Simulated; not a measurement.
# Band gap of CsH (rocksalt (001) film, 3 layers) from density functionals to GW, part 2 of 2

Aim: the gap of CsH (rocksalt (001) film, 3 layers) at several levels of theory on one structure, with the time that each takes.

Density functionals, hybrids and G0W0, plane waves, PAW. Known limits of the many-body steps: finite bands, screening cutoff and k mesh; no spin-orbit coupling in G0W0; screening cutoff under 40 eV in some runs.

So far. Step 3 (LDA+SOC on the 4×4×1 mesh): Over mesh and listed points the gap is 2.131 eV, direct, at k = (0.500, 0.000, 0.000). LDA+SOC against LDA: 2.131 − 2.133 = −0.002 eV, with the same mesh, set of files (read in its fully relativistic form for the spin-orbit run) and cutoff, and both edges at the same k points.

**5. G0W0@LDA, 4×4×1 mesh, 853 empty bands, screening to 65 eV, PAW set soft_1 files**

G0W0 replaces the xc potential by a self-energy built once from the orbitals of the start. Levels are corrected in the window of bands that the input names, at points of the mesh.

This step: G0W0 on LDA, plane waves, PAW; PAW set soft_1.

The input, input.yaml:

```yaml
crystal:
  lattice:
    - [4.5085128368, 0.0, 0.0]
    - [0.0, 4.5085128368, 0.0]
    - [0.0, 0.0, 35.3]
  atoms:
    - { symbol: Cs, position: [0.0, 0.0, 0.4145195011] }
    - { symbol: H, position: [0.5, 0.5, 0.4155817221] }
    - { symbol: Cs, position: [0.5, 0.5, 0.5] }
    - { symbol: H, position: [0.0, 0.0, 0.5] }
    - { symbol: Cs, position: [0.0, 0.0, 0.5854804989] }
    - { symbol: H, position: [0.5, 0.5, 0.5844182779] }
  periodic: [true, true, false]
kpoints:
  mp_grid: { grid: [4, 4, 1] }
hamiltonian:
  xc: lda
  pseudopotentials: { kind: paw, paw: { folder: soft_1 }, xc_functional: pbe }
scf:
  occupations: { method: fixed }
  convergence: { dr2_threshold: 1.0e-10 }
gw:
  n_empty_bands: 853
  ecut_chi: 65.0
  qp_bands: [v2, c2]
  qp_kpoints: band_edges
  screening: { model: contour_deformation }
```

Run with:

```console
$ dft run input.yaml --threads 2 --pin off --max-ram 92160MiB --backend cuda --events-out ev --progress --plain --runs-dir out --devices 1 --max-vram 13GiB
```

Numbers of over 12 decimals in the logs are rounded to 6 here.

The program printed:

```text
GPUs: using 1 of 1 available (devices: 1).
[...]
GPU FFT provider: cuFFT
GPU libraries: cuBLAS 13.8.2, cuFFT 12.4.0, cuSOLVER 12.3.4
Crystal: 6 atoms, lattice volume = 717.532 Å³
Basis set: ecut = 420 eV, 14101 PW (Γ)
Bands: 21, of which v1, the nominal top of the filled ones, is band 15 counted from 1 (14 counted from 0)
Symmetry: 16 space group operations
[...]
k-points: 6 of 16
[...]
4    17     -0.3949    -3.5771    -2.9213    -7.6600  0.8175     0.8132     0.7667  root
     5    14     -4.4181   -12.8373     2.2578    -9.2761  0.7103    -5.8435    -5.7214  root * ?
     5    15     -4.0524   -13.0754     2.0960    -9.6509  0.7242    -5.4836    -5.3809  root * ?
     5    16     -0.2495    -3.5994    -3.2214    -8.0529  0.8086     1.0390     0.9826  root *
     5    17     -0.2495    -3.5994    -3.2214    -8.0529  0.8086     1.0390     0.9826  root *
[key lines of the parts left out:]
SCF converged after 9 iterations
Free energy (F): -16562.640007 eV
Fermi energy:    -3.306106 eV
```

The job ended after 29 s (1 × NVIDIA H100 80GB HBM3 (shared by 6 runs) with 2 threads of AMD EPYC 7R13 (Zen 3), shared host; peak memory 3.5 GiB).

This step gave:

```yaml
bands_summed: 868
plane_waves_in_the_screening_matrix: 823
g0w0_gap_over_the_corrected_points: 4.486 eV
k_of_the_valence_top: 0, -0.5, 0
k_of_the_conduction_bottom: 0, 0, 0
starting_gap_on_the_mesh: 2.133 eV
z_at_the_valence_top: 0.7441
z_at_the_conduction_bottom: 0.8797
least_direct_g0w0_gap_over_the_corrected_points: 4.601 eV
```

Over all 6 irreducible mesh points the G0W0 gap is 4.486 eV, from k = (0.000, -0.500, 0.000) to k = Γ. The LDA gap of this run on the mesh is 2.133 eV. Other states bound it: the two that bound the G0W0 gap lie 2.575 eV apart in LDA, so state for state the correction is 4.486 − 2.575 = +1.911 eV, while gap against gap it is 4.486 − 2.133 = +2.353 eV. The program's warnings for this run: eigensolver not converged. The program marks 5 of the 24 corrected levels as in doubt (energies apart), neither edge state among them.

**6. All levels together**

Each gap is the least one over the points named; times are wall times on shared hosts, not benchmarks. A G0W0 time includes the run's own self-consistent start. Runs with listed points see these and the mesh alone, so an edge that moves elsewhere is missed. Rows marked * are further runs, not shown as steps, whose inputs differ from the G0W0 step on the same start in the columns given; solver thresholds can differ too. Symmetry makes (0.500, 0.000, 0.000) and (0.000, -0.500, 0.000) one point.

```
    level   mesh       files, cutoff  bands summed, screening                         points  gap (eV)             valence top      conduction bottom  least direct gap (eV)   time
      LDA  4×4×1  soft_1 PAW, 420 eV                        -                  mesh and path     2.133   (0.500, 0.000, 0.000)  (0.500, 0.000, 0.000)                  2.133  8.8 s
  LDA+SOC  4×4×1  soft_1 PAW, 420 eV                        -         mesh and listed points     2.131   (0.500, 0.000, 0.000)  (0.500, 0.000, 0.000)                  2.131   12 s
    HSE06  4×4×1  soft_1 PAW, 420 eV                        -         mesh and listed points     3.201   (0.500, 0.000, 0.000)                      Γ                  3.388   30 s
G0W0@LDA*  4×4×1  soft_1 PAW, 420 eV               366, 36 eV  all 6 irreducible mesh points     4.321  (0.000, -0.500, 0.000)                      Γ                  4.487   26 s
 G0W0@LDA  4×4×1  soft_1 PAW, 420 eV               868, 65 eV  all 6 irreducible mesh points     4.486  (0.000, -0.500, 0.000)                      Γ                  4.601   29 s
```

**7. Results**

```
LDA, over mesh and path                                         : 2.133 eV
LDA+SOC, over mesh and listed points                            : 2.131 eV
HSE06, over mesh and listed points                              : 3.201 eV
G0W0@LDA (868 bands, 4×4×1), over all 6 irreducible mesh points : 4.486 eV
known limits                                                    : finite bands, screening cutoff and k mesh; no spin-orbit coupling in G0W0; screening cutoff under 40 eV in some runs
```

**Reading.** The rows run from 2.131 eV (LDA+SOC) to 4.486 eV (G0W0@LDA (868 bands, 4×4×1)). They differ in bands and screening cutoff of G0W0 and the points over which the gap was sought as well as in level, so only pairs that share these are like for like. LDA+SOC against LDA: 2.131 − 2.133 = −0.002 eV, with the same mesh, set of files (read in its fully relativistic form for the spin-orbit run) and cutoff, and both edges at the same k points. The spin-orbit run sees mesh and listed points alone, so its gap is an upper bound: the coupling can move an edge off these points, and the change over the zone, its sign included where it is small, is not known. G0W0@LDA (868 bands, 4×4×1) moves the gap of its own start on the mesh by 4.486 − 2.133 = +2.353 eV, with other states at the edges (they lie 2.575 eV apart at the start). Both edges that LDA shows over mesh and path lie at k points where levels were corrected. G0W0 has the conduction bottom at another k point than that. Levels at other points were not corrected, so a lower G0W0 gap elsewhere in the zone is not ruled out. What spin-orbit coupling does to the G0W0 levels was not computed, so no sum with the G0W0 gap is formed. For G0W0@LDA: from 366 bands and 36 eV to 868 bands and 65 eV the gap moves by 4.486 − 4.321 = +0.165 eV; bands and screening cutoff rise together, so their parts are not told apart. Two runs can't test a law of convergence, so the limit is not known. For G0W0@LDA (868 bands, 4×4×1): the program's warnings for this run: eigensolver not converged. The program marks 5 of the 24 corrected levels as in doubt (energies apart), neither edge state among them. The G0W0 runs are scalar-relativistic. No pair of G0W0 runs that differ in the mesh alone is shown (4×4×1 is a supercell whose nearest images lie 18 Å apart), so the error from the mesh is not known here. G0W0 is shown with one set of atomic data (soft_1 PAW), so the error from the files is not known here. A screening cutoff under 40 eV is crude: G0W0@LDA with 366 bands at 36 eV.

[Paths, hosts, dates, memory and timing lines, banners, echoed tables and standing remarks are left out of the program output.]

[Logs are printed without paths, hosts, clocks, repeated set-up lines and the standing remarks that a program may print on its own settings, such as how far it seeks lower states.]

[Runs of the session that timed out or met a known fault of the program may be left out.]

[Cells called generated may have been cut or substituted from an entry of the Crystallography Open Database or the Materials Project.]

[Hosts, paths, dates, database ids (printed as entryN), source tags and the programs' standing remarks are cut or masked in the printed files.]
